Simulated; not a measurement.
# What SnPt (model cell, started as wurtzite) distorts into

Wanted: the energy along a soft mode of SnPt (model cell, started as wurtzite) and the structure at the end.

Method: DFT LDA, scalar-relativistic, plane waves, PAW.

The structure was built from a prototype and need not be the compound's stable phase.

## Step 1: The starting structure

The structure is hexagonal, space group P6_3/mmc (No. 194). The conventional cell has a = 4.553 Å, b = 4.553 Å, c = 5.256 Å, α = 90.00°, β = 90.00°, γ = 120.00°. Nearest to Pt lie 5 Sn at 2.63 Å. Nearest to Sn lie 5 Pt at 2.63 Å. Farther neighbours are not listed.

## Step 2: The dispersion

The cell comes from relaxations at this level that are not shown. Stability and thermal properties need the whole zone. Linear response on a 2×2×2 q mesh gives force constants as far as a supercell of that size would.

Contents of input.yaml:

```yaml
crystal:
  lattice:
    - [4.5527016667, 3.0308e-06, 0.0]
    - [-2.2763534581, 3.9427537838, 0.0]
    - [0.0, 0.0, 5.2561365379]
  atoms:
    - { symbol: Pt, position: [0.3333333333, 0.6666666667, -0.0625] }
    - { symbol: Pt, position: [0.6666666667, 0.3333333333, 0.4375] }
    - { symbol: Sn, position: [0.3333333333, 0.6666666667, 0.4375] }
    - { symbol: Sn, position: [0.6666666667, 0.3333333333, 0.9375] }
kpoints:
  mp_grid: { grid: [10, 10, 8] }
hamiltonian:
  xc: lda
scf:
  occupations: { method: methfessel_paxton, width: 0.15 }
output:
  eigenvalues: true
phonons:
  method: dfpt
  qmesh: [2, 2, 2]
  temperatures: { t_max: 1000, t_step: 50 }
  qpath:
    path:
      - [[0.0, 0.0, 0.0], [0.5, 0.0, 0.0], [0.33333333, 0.33333333, 0.0], [0.0, 0.0, 0.0], [0.0, 0.0, 0.5], [0.5, 0.0, 0.5], [0.33333333, 0.33333333, 0.5], [0.0, 0.0, 0.5]]
      - [[0.5, 0.0, 0.5], [0.5, 0.0, 0.0]]
      - [[0.33333333, 0.33333333, 0.5], [0.33333333, 0.33333333, 0.0]]
    npoints: 10
```

Command:

```console
dft run input.yaml --threads 4 --pin off --max-ram 7168MiB --backend cpu --events-out ev --progress --plain --runs-dir out
```

Numbers of over 12 decimals in the logs are rounded to 6 here.

Output:

```text
Warning: phonons: the dynamical matrix that this run interpolates holds no multipole term above the dipole-dipole one, and a site of this crystal is no centre of inversion, so its interpolated transverse optical and acoustic branches and sound speeds can stay off near Gamma, and the density of states and the thermodynamics with them. What a run solves at a wave vector of phonons.qpoints, Gamma apart, where the deck admits one, is free of this, and under fd what a larger phonons.supercell samples
Engine: dft, aarch64-unknown-linux-gnu
Pseudopotentials: kind: paw
Pseudopotential: Pt, paw, valence charge 18, recommended cutoff 420 eV (normal), Pt.paw
Pseudopotential: Sn, paw, valence charge 14, recommended cutoff 420 eV (normal), Sn.paw
Functional definition: SPW92
  exchange = slater_x
  correlation = pw_c
Crystal: 4 atoms, lattice volume = 94.349 Å³
Basis set: ecut = 420 eV, 1847 PW (Γ), exchange–correlation on 64×64×80 points (8 copies of the dense FFT grid, shifted against one another)
Bands: 39, of which v1, the nominal top of the filled ones, is band 32 counted from 1 (31 counted from 0)
Symmetry: 24 space group operations
k-points: 70 of 800
Non-local potential: Pt, projectors of the file, l = 0: 3, l = 1: 2, l = 2: 2, l = 3: 1
Non-local potential: Sn, projectors of the file, l = 0: 2, l = 1: 2, l = 2: 2, l = 3: 2
PAW form: soft (Blöchl's): semilocal exchange-correlation on the pseudo side does not see the compensation charge
PAW frozen core: Pt, regenerated for the run's functional, and the local potential with it (the file was generated under x = pbe(κ = 0.804, μ = 0.219515), c = pbe(β = 0.066725))
PAW frozen core: Sn, regenerated for the run's functional, and the local potential with it (the file was generated under x = pbe(κ = 0.804, μ = 0.219515), c = pbe(β = 0.066725))
PAW one-centre angular grid: Pt, 590 points (default); XC on 64 Gauss nodes
PAW one-centre angular grid: Sn, 590 points (default); XC on 64 Gauss nodes
Initial density: superposition of atomic densities (neutral atoms: chi_scale 0, normalization atom), corrected by the library's trained network
Initial wavefunctions: pseudopotential atomic-orbital guess
Functional: x = slater, c = lda
SCF iter   1: F=—  HF=-36249.841095 eV  |F-HF|=—  |Δ(HF+E_count)|=         —  Δρ=7.74e-3  dr2=3.83e-2  ethr=1.77e-3  ⟨swp⟩=6.5  Hψ=10823  notcnv=0  defer=4
preconditioner: auto → LDOS  [metal: Δε(μ)=0.019 eV  Ē_g=15.192 eV  σ=0.150 eV  W_gap=0.10  n_scr=22 (ndim 8)  ℏωp=26.5 eV  f_vac=0.091  D(μ)=2.68/eV (n_scr^D=20)  β→1.0]
SCF iter   2: F=—  HF=-36249.834115 eV  |F-HF|=—  |Δ(HF+E_count)|=   6.98e-3  S|Δr|=    0.00e0  Δρ=3.60e-3  dr2=9.17e-3  ethr=5.99e-5  ⟨swp⟩=2.0  Hψ=5274  notcnv=0  defer=63
SCF iter   3: F=—  HF=-36249.828281 eV  |F-HF|=—  |Δ(HF+E_count)|=   5.83e-3  S|Δr|=    0.00e0  Δρ=7.05e-4  dr2=3.10e-4  ethr=1.43e-5  ⟨swp⟩=2.0  Hψ=4222  notcnv=0  defer=63
SCF iter   4: F=—  HF=-36249.828181 eV  |F-HF|=—  |Δ(HF+E_count)|=   1.00e-4  S|Δr|=    0.00e0  Δρ=1.20e-4  dr2=1.42e-5  ethr=4.84e-7  ⟨swp⟩=2.4  Hψ=4043  notcnv=0  defer=63
SCF iter   5: F=—  HF=-36249.828170 eV  |F-HF|=—  |Δ(HF+E_count)|=   1.03e-5  S|Δr|=    0.00e0  Δρ=1.86e-5  dr2=2.19e-7  ethr=2.22e-8  ⟨swp⟩=2.0  Hψ=3566  notcnv=0  defer=63
SCF iter   6: F=—  HF=-36249.828173 eV  |F-HF|=—  |Δ(HF+E_count)|=   2.16e-6  S|Δr|=    0.00e0  Δρ=3.21e-6  dr2=8.58e-9  ethr=3.42e-10  ⟨swp⟩=2.1  Hψ=3689  notcnv=0  defer=63
SCF iter   7: F=—  HF=-36249.828173 eV  |F-HF|=—  |Δ(HF+E_count)|=   1.64e-9  S|Δr|=    0.00e0  Δρ=1.41e-6  dr2=1.77e-9  ethr=1.34e-11  ⟨swp⟩=2.1  Hψ=4621  notcnv=0  defer=63
SCF iter   8: F=—  HF=-36249.828173 eV  |F-HF|=—  |Δ(HF+E_count)|=  3.86e-10  S|Δr|=    0.00e0  Δρ=2.08e-7  dr2=3.62e-11  ethr=2.76e-12  ⟨swp⟩=2.0  Hψ=3400  notcnv=0  defer=63
SCF iter   9: F=-36249.828173 eV  HF=-36249.828173 eV  |F-HF|=7.28e-12  |Δ(HF+E_count)|=  2.18e-11  S|Δr|=    0.00e0  Δρ=1.94e-8  dr2=3.37e-13  ethr=1.00e-12  ⟨swp⟩=10.8  Hψ=13774  notcnv=0
SCF 1 converged in 9 iterations: F = -36249.828173 eV  dr2 = 3.37e-13
  greatest PAW one-centre occupation: 1.000 electrons in one spin orbital (limit 2), on the Pt atom at site 1 (counted from 0), in its partial waves of l = 0
Initial density: read from a saved state, or passed on in memory by an earlier SCF of this step, an earlier step, the calling program or the single point that the run made first
iter 1 solved again at ethr=3.58e-8 eV; its pass at ethr=3.10e-3 eV (dr2=2.29e-5 eV) is discarded
SCF iter   1: F=—  HF=-36249.828174 eV  |F-HF|=—  |Δ(HF+E_count)|=         —  Δρ=2.81e-7  dr2=4.92e-11  ethr=3.58e-8  ⟨swp⟩=4.0  Hψ=18829  notcnv=0
eigensolver tolerance schedule: the retry pair's looser diagonalisation over-reported the residual by 465653.99 of it (diagonalisation noise at an unbounded share of the residual, at the tolerance the schedule requests for it); recorded, not acted on — ethr = c·dr2/N_el stays at c = 1.0e-1
preconditioner: auto → LDOS  [metal: Δε(μ)=0.044 eV  Ē_g=15.247 eV  σ=0.150 eV  W_gap=0.24  n_scr=22 (ndim 8)  ℏωp=26.5 eV  f_vac=0.090  D(μ)=2.62/eV (n_scr^D=20)  β→1.0]
SCF iter   2: F=—  HF=-36249.828173 eV  |F-HF|=—  |Δ(HF+E_count)|=   1.78e-6  S|Δr|=    0.00e0  Δρ=3.58e-7  dr2=8.15e-11  ethr=1.00e-12  ⟨swp⟩=3.7  Hψ=7066  notcnv=0
SCF iter   3: F=—  HF=-36249.828173 eV  |F-HF|=—  |Δ(HF+E_count)|=  2.91e-11  S|Δr|=    0.00e0  Δρ=1.49e-7  dr2=1.13e-11  ethr=1.00e-12  ⟨swp⟩=1.0  Hψ=2730  notcnv=0
SCF iter   4: F=-36249.828173 eV  HF=-36249.828173 eV  |F-HF|=1.46e-11  |Δ(HF+E_count)|=  1.46e-11  S|Δr|=    0.00e0  Δρ=9.58e-8  dr2=5.37e-12  ethr=1.00e-12  ⟨swp⟩=4.4  Hψ=7109  notcnv=0
SCF 2 converged in 4 iterations: F = -36249.828173 eV  dr2 = 5.37e-12
phonons: the bands overlap, so this run is a metal and interpolates without the dipole-dipole term. If the crystal is really an insulator or semiconductor, its LO-TO splitting is missing
NSCF: frozen V_eff on 70 k-points
WARN: eigensolver did not converge (k=27): 1 band(s) unlocked after 20 sweeps at ethr=2.15e-12 eV (storage-precision floor; scheduled 1.00e-12 eV) (lowest unlocked band 38, counted from 0; max residual 4.34e-6 eV among the unlocked bands, 4.34e-6 eV over every band; other slots of this pass that fall short are told together in one closing line; warning suppressed until the next SCF loop or pass starts)
WARN: eigensolver did not converge in 2 slots of this pass, the one above among them; of largest residual over every band (k=28): 1 band(s) unlocked (lowest unlocked band 38, counted from 0; max residual 1.06e-5 eV among the unlocked bands, 1.06e-5 eV over every band); of lowest unlocked band (k=27): band 38
NSCF: frozen V_eff on 260 k-points
DFPT response loops at q = (0, 0, 0) (fractional): preconditioner auto → Kerker (q_TF=auto, 2.557 Å⁻¹) (partly filled bands, converged f_vac=0.090); β = 1.00, the filter's whole step (`scf.mixing.beta` (0.50) is not read by the response loops under this deck's `scf.mixing.preconditioner`; to damp them name `kerker` or `kerker_dos`, under which they read `scf.mixing.beta`, and type it under 1.00, their step now; both keys bind the ground state too); Broyden in place of MSR1
NSCF: frozen V_eff on 520 k-points
DFPT response loops at q = (0, 0, -0.5) (fractional): mixed as the last ones told, above
NSCF: frozen V_eff on 520 k-points
DFPT response loops at q = (0, -0.5, 0) (fractional): mixed as the last ones told, above
NSCF: frozen V_eff on 520 k-points
DFPT response loops at q = (0, -0.5, -0.5) (fractional): mixed as the last ones told, above
SCF converged after 9 iterations
Stability not checked: this state was not tested for a lower state beside it, because cold or Methfessel-Paxton smearing, or corrected tetrahedra, fill the levels in a way that the test cannot read (fill_not_monotonic; see scf.lower_state_search)
Free energy (F): -36249.828173 eV
Harris-Foulkes:  -36249.828173 eV  (|F-HF|=7.28e-12)
Internal energy: -36249.825227 eV  (E = F + TS)
E sigma→0 (E₀):  -36249.827436 eV
Entropy (-TS):   -0.002946 eV (-0.736 meV/atom)
Fermi energy:    12.518347 eV
--- Per-component energies (eV) ---
  E_band       = -754.395981
  E_kinetic    = 1661.836337
  E_local      = -6690.011104  (includes V_loc(G=0)·N_el)
  E_nonlocal   = 361.569658
  E_hartree    = 3014.638514
  E_xc         = -1279.109622
  E_vxc        = -803.497436  (∫ρ·V_xc dr)
  E_paw        = -26353.031367  (= ΣΔE_a)
  E_vpaw       = -1313.570849  (= ΣTr[D̂ρ^β])
  E_aug_tail   = 0.000345  (compensation charges beyond the density's cutoff)
  E_ewald      = -6967.495524
  E_core_change = 1.777535  (= ΣΔE_core)
  E_smearing   = -0.002946  (= −TS)
  E_closure    = 0.000000  (closes the sum)
  Σ components = -36249.828173   (vs F -36249.828173, Δ=0.00e0)
--- Band table (eV; the first three rows and the last of 70) ---
  k-point 0: bands = [... 28 lower, 10.0901, 10.0901, 11.9065, 14.1985, 14.1985, 14.6811, 15.7473, 17.7379, ... 3 higher]
  k-point 1: bands = [... 28 lower, 10.1023, 10.1023, 12.7922, 14.3252, 14.3252, 14.6647, 15.4001, 17.7437, ... 3 higher]
  k-point 2: bands = [... 28 lower, 10.1104, 10.1104, 14.3261, 14.6925, 14.6925, 14.7743, 14.9025, 17.4234, ... 3 higher]
  k-point 69: bands = [... 28 lower, 10.4071, 10.4071, 10.6546, 10.6546, 12.2586, 12.2586, 18.6018, 18.6018, ... 3 higher]
--- Phonons (Γ-DFPT): 4 representative perturbations + reference (Σ response iterations 12) ---
  ASR residual: 5.375e-5 → 0.000e0 eV/Å²; symmetrization residual: 1.316e-4 eV/Å²
  ASR residual per site (eV/Å²): 2.95e-5 2.95e-5 5.38e-5 5.38e-5
  Γ frequencies (cm⁻¹): -73.59 -32.93 -32.93 0.00 0.00 0.00 168.90 168.90 171.43 180.19 180.19 201.64
--- Phonons (arbitrary-q DFPT): 4 irreducible q on the 2×2×2 mesh ---
  q = [0.0000, 0.0000, 0.0000] (star 1, of the zone-centre solve; hermiticity 2.55e-5, symmetrization 4.35e-7): -73.59 -32.93 -32.93 -0.00 -0.00 -0.00 168.90 168.90 171.43 180.19 180.19 201.64
  q = [0.0000, 0.0000, -0.5000] (star 1, 4 solved perturbations in 660 linear systems a pass and spin channel, the states on 260 of 800 k-point pairs; hermiticity 1.53e-5, symmetrization 6.91e-7): -15.76 -15.76 -15.76 -15.76 108.17 108.17 172.43 172.43 175.55 175.55 175.55 175.55
  q = [0.0000, -0.5000, 0.0000] (star 3, 6 solved perturbations in 1350 linear systems a pass and spin channel, the states on 260 of 800 k-point pairs; hermiticity 3.02e-5, symmetrization 1.59e-5): -52.88 -38.35 -20.02 20.50 97.45 99.35 145.05 154.31 155.29 173.43 182.77 191.14
  q = [0.0000, -0.5000, -0.5000] (star 3, 6 solved perturbations in 1350 linear systems a pass and spin channel, the states on 260 of 800 k-point pairs; hermiticity 1.63e-5, symmetrization 4.12e-6): 17.94 17.94 93.26 93.26 105.87 105.87 144.43 144.43 165.61 165.61 178.15 178.15
  sum rule: each row above includes the acoustic sum rule's correction from the zone centre's row sums; it moved no ω² by more than (0.35 cm⁻¹)²
  mesh force constants: q→R imaginary residual 3.50e-17; ASR residual 5.375e-5 → 0.000e0 eV/Å²; symmetrization residual 1.066e-14 eV/Å²
  interpolated dispersion: 93 rows × 12 modes
  density of states and harmonic sums: on the 16×16×12 q-mesh, interpolated from the force constants of a 2×2×2 supercell (no non-analytic term)
  largest difference from the sums on the solved wave vectors: F 3.19e-1 eV, S 4.17e-4 and C_V 9.96e-5 eV/K
  zero-point energy: 0.080680 eV/cell   skipped modes (ω ≤ 0): 291, of them read as no rigid motion or as one in doubt: 288 (1.240e0 modes/cell left out, lowest -73.59 cm⁻¹)   left out of the sums: 1.03e-1 of the cell's modes: C_V's classical limit lies that fraction below 3 k_B per atom; for a crystal, a wire or a layer, F and S can be off by more, and a phonons.interpolated_qmesh denser along its periods is the remedy for the sampling
```

Run time: 15 min. Hardware: 4 threads of Arm Neoverse N1, shared host; peak memory 2.4 GiB; 52 min of CPU time.

In the SCF lines HF is the Harris–Foulkes energy and dr2 the Hartree energy of the density residual, in eV; the loop may stop once dr2 is under the threshold and the program's other checks hold. Hψ counts applications of the Hamiltonian.

This step gave:

| Item | Value |
| --- | --- |
| volume per atom | 23.59 Å³ |
| gap on the k-mesh | 0 eV |
| sum-rule residual before enforcement | 5.38e-5 eV/Å² |
| lowest frequency on the path | -73.59 cm⁻¹ |
| point group | 6/mmm |
| highest frequency on the path or at a solved wavevector | 201.6 cm⁻¹ |
| highest optical mode at the zone centre (no LO-TO term) | 201.6 cm⁻¹ |
| lowest optical zone-centre mode | -73.59 cm⁻¹ |
| lowest mode on the q mesh (acoustic modes at Γ apart) | -73.59 cm⁻¹ |

Frequencies (cm⁻¹) solved at each irreducible wavevector; negative means imaginary. Frequencies by wavevector, by row:

| q in reciprocal lattice units | star | mode 1 | mode 2 | mode 3 | mode 4 | mode 10 | mode 11 | mode 12 |
| --- | --- | --- | --- | --- | --- | --- | --- | --- |
| 0 0 0 | 1 | -73.6 | -32.9 | -32.9 | 0 | 180.2 | 180.2 | 201.6 |
| 0 0 -0.5 | 1 | -15.8 | -15.8 | -15.8 | -15.8 | 175.6 | 175.6 | 175.6 |
| 0 -0.5 0 | 3 | -52.9 | -38.4 | -20 | 20.5 | 173.4 | 182.8 | 191.1 |
| 0 -0.5 -0.5 | 3 | 17.9 | 17.9 | 93.3 | 93.3 | 165.6 | 178.2 | 178.2 |

Interpolated from a 2×2×2 q mesh. The phonon branches at the labelled points (cm⁻¹):

| point | branch 1 | branch 2 | branch 3 | branch 4 | branch 9 | branch 10 | branch 11 | branch 12 |
| --- | --- | --- | --- | --- | --- | --- | --- | --- |
| Γ | -74 | -33 | -33 | 0 | 171 | 180 | 180 | 202 |
| halfway | -66 | -36 | -2 | 15 | 171 | 176 | 177 | 198 |
| M | -53 | -38 | -20 | 20 | 155 | 173 | 183 | 191 |
| halfway | -49 | -26 | -22 | 30 | 158 | 175 | 184 | 190 |
| K | -38 | -38 | 23 | 37 | 160 | 177 | 187 | 187 |
| halfway | -63 | -31 | -8 | 20 | 167 | 177 | 177 | 196 |
| Γ | -74 | -33 | -33 | 0 | 171 | 180 | 180 | 202 |
| halfway | -28 | -28 | -4 | -4 | 171 | 179 | 179 | 192 |
| A | -16 | -16 | -16 | -16 | 176 | 176 | 176 | 176 |
| halfway | 6 | 6 | 60 | 60 | 171 | 171 | 177 | 177 |
| L | 18 | 18 | 93 | 93 | 166 | 166 | 178 | 178 |
| halfway | 26 | 26 | 96 | 96 | 168 | 168 | 178 | 178 |
| H | 32 | 32 | 99 | 99 | 169 | 169 | 178 | 178 |
| halfway | 14 | 14 | 68 | 68 | 170 | 170 | 177 | 177 |
| A | -16 | -16 | -16 | -16 | 176 | 176 | 176 | 176 |
| jump to L | 18 | 18 | 93 | 93 | 166 | 166 | 178 | 178 |
| halfway | -28 | 24 | 57 | 70 | 159 | 171 | 180 | 186 |
| M | -53 | -38 | -20 | 20 | 155 | 173 | 183 | 191 |
| jump to H | 32 | 32 | 99 | 99 | 169 | 169 | 178 | 178 |
| halfway | 26 | 36 | 64 | 64 | 162 | 174 | 183 | 183 |
| K | -38 | -38 | 23 | 37 | 160 | 177 | 187 | 187 |

Symmetry leaves 4 wavevectors to solve. The lowest mode among them, the acoustic zeros apart, lies at Γ and is imaginary, 73.6i cm⁻¹, so the energy falls along it.

## Step 3: The mode frozen in, largest atomic shift 0 Å

The mode followed lies at q = (0, -0.5, 0) with frequency 52.9i cm⁻¹, one of the unstable modes though not the softest. At small amplitude the distorted cell has space group no. 62 by a symmetry search on the positions. The undistorted cell that holds it gives the zero of energy on the same k mesh.

System of this step: SnPt (model cell, started as wurtzite). Symmetry: P6_3/mmc, No. 194, hexagonal system. The conventional cell has a = 4.553 Å, b = 4.553 Å, c = 5.256 Å, α = 90.00°, β = 90.00°, γ = 120.00°. Nearest to Pt lie 5 Sn at 2.63 Å. Nearest to Sn lie 5 Pt at 2.63 Å. Farther neighbours are not listed.

Contents of input.yaml:

```yaml
crystal:
  lattice:
    - [-4.5527016667, -3.0308e-06, 0.0]
    - [0.0, 0.0, -5.2561365379]
    - [5.2494e-06, -7.8855105984, 0.0]
  atoms:
    - { symbol: Pt, position: [0.5, 0.0625, 0.1666666667] }
    - { symbol: Pt, position: [1.0, 0.0625, 0.6666666667] }
    - { symbol: Pt, position: [0.0, 0.5625, 0.3333333333] }
    - { symbol: Pt, position: [0.5, 0.5625, 0.8333333333] }
    - { symbol: Sn, position: [0.5, 0.5625, 0.1666666667] }
    - { symbol: Sn, position: [1.0, 0.5625, 0.6666666667] }
    - { symbol: Sn, position: [0.0, 0.0625, 0.3333333333] }
    - { symbol: Sn, position: [0.5, 0.0625, 0.8333333333] }
kpoints:
  mp_grid: { grid: [8, 6, 4] }
hamiltonian:
  xc: lda
scf:
  occupations: { method: methfessel_paxton, width: 0.15 }
output:
  forces: true
  stress: true
  eigenvalues: true
```

Output:

```text
[...]
Crystal: 8 atoms, lattice volume = 188.697 Å³
Basis set: ecut = 420 eV, 3705 PW (Γ)
Bands: 77, of which v1, the nominal top of the filled ones, is band 64 counted from 1 (63 counted from 0)
Symmetry: 16 space group operations
[...]
k-points: 60 of 192
[...]
k-point 0: bands = [... 60 lower, 11.4718, 11.9127, 12.3301, 12.6878, 12.7505, 13.9660, 14.1970, 14.1973, ... 9 higher]
  k-point 1: bands = [... 60 lower, 11.7659, 11.8819, 11.8967, 12.4152, 13.0772, 13.5704, 13.7124, 14.3842, ... 9 higher]
  k-point 2: bands = [... 60 lower, 11.1481, 11.1481, 12.4538, 12.4538, 12.7643, 12.7643, 15.0215, 15.0215, ... 9 higher]
  k-point 59: bands = [... 60 lower, 10.6350, 10.6350, 10.6350, 10.6350, 13.7136, 13.7136, 13.7136, 13.7136, ... 9 higher]
[key lines of the parts left out:]
SCF converged after 6 iterations
Free energy (F): -72499.666878 eV
Fermi energy:    12.529316 eV
P = ⅓ Tr σ = -0.0196 GPa (-0.196 kbar)
```

Run time: 22 s. Hardware: 4 threads; peak memory 0.95 GiB; 87 s of CPU time.

Numbers from this step:

```yaml
pressure: -0.01965 GPa
energy_from_the_undistorted_cell: 0 meV/atom
```

The run ends at a pressure of -0.02 GPa, with forces up to 0.0065 eV/Å.

## Step 4: The mode frozen in, largest atomic shift 0.32 Å

The atoms are moved along the unstable eigenvector, the largest shift by 0.32 Å, with the cell fixed.

Contents of input.yaml:

```yaml
crystal:
  lattice:
    - [-4.5527016667, -3.0308e-06, 0.0]
    - [0.0, 0.0, -5.2561365379]
    - [5.2494e-06, -7.8855105984, 0.0]
  atoms:
    - { symbol: Pt, position: [0.5, 0.1195417414, 0.1666666667] }
    - { symbol: Pt, position: [1.0, 0.0054582586, 0.6666666667] }
    - { symbol: Pt, position: [0.0, 0.5054582586, 0.3333333333] }
    - { symbol: Pt, position: [0.5, 0.6195417414, 0.8333333333] }
    - { symbol: Sn, position: [0.5, 0.6233812191, 0.1666666667] }
    - { symbol: Sn, position: [1.0, 0.5016187809, 0.6666666667] }
    - { symbol: Sn, position: [0.0, 0.0016187809, 0.3333333333] }
    - { symbol: Sn, position: [0.5, 0.1233812191, 0.8333333333] }
kpoints:
  mp_grid: { grid: [8, 6, 4] }
hamiltonian:
  xc: lda
scf:
  occupations: { method: methfessel_paxton, width: 0.15 }
output:
  forces: true
  stress: true
  eigenvalues: true
  write_density: true
  write_potential: true
  elf: true
  volumetric_format: npy
```

Output:

```text
[...]
Crystal: 8 atoms, lattice volume = 188.697 Å³
Basis set: ecut = 420 eV, 3705 PW (Γ)
Bands: 77, of which v1, the nominal top of the filled ones, is band 64 counted from 1 (63 counted from 0)
Symmetry: 8 space group operations
[...]
k-points: 60 of 192
[...]
k-point 0: bands = [... 60 lower, 11.4298, 11.4344, 12.2121, 12.5162, 12.9177, 13.8151, 14.0202, 14.2489, ... 9 higher]
  k-point 1: bands = [... 60 lower, 11.2189, 11.8423, 12.1122, 12.3639, 13.0109, 13.4710, 13.5767, 14.0770, ... 9 higher]
  k-point 2: bands = [... 60 lower, 11.4487, 11.4487, 12.3567, 12.3567, 12.6873, 12.6873, 14.2067, 14.2067, ... 9 higher]
  k-point 59: bands = [... 60 lower, 10.7525, 10.7525, 10.7525, 10.7525, 13.8501, 13.8501, 13.8501, 13.8501, ... 9 higher]
[key lines of the parts left out:]
SCF converged after 7 iterations
Free energy (F): -72499.886584 eV
Fermi energy:    12.560602 eV
P = ⅓ Tr σ = -2.8214 GPa (-28.214 kbar)
```

The job ended after 32 s (4 threads; peak memory 0.94 GiB).

This step gave:

```
pressure                         : -2.821 GPa
energy from the undistorted cell : -27.49 meV/atom
```

The energy, extrapolated to zero smearing, is -27.49 meV/atom against the undistorted cell.

The run ends at a pressure of -2.82 GPa, with forces up to 0.64 eV/Å.

[end of part 1 of 3]

[Logs are printed without paths, hosts, clocks, repeated set-up lines and the standing remarks that a program may print on its own settings, such as how far it seeks lower states.]

[Hosts, paths, dates, database ids (printed as entryN), source tags and the programs' standing remarks are cut or masked in the printed files.]
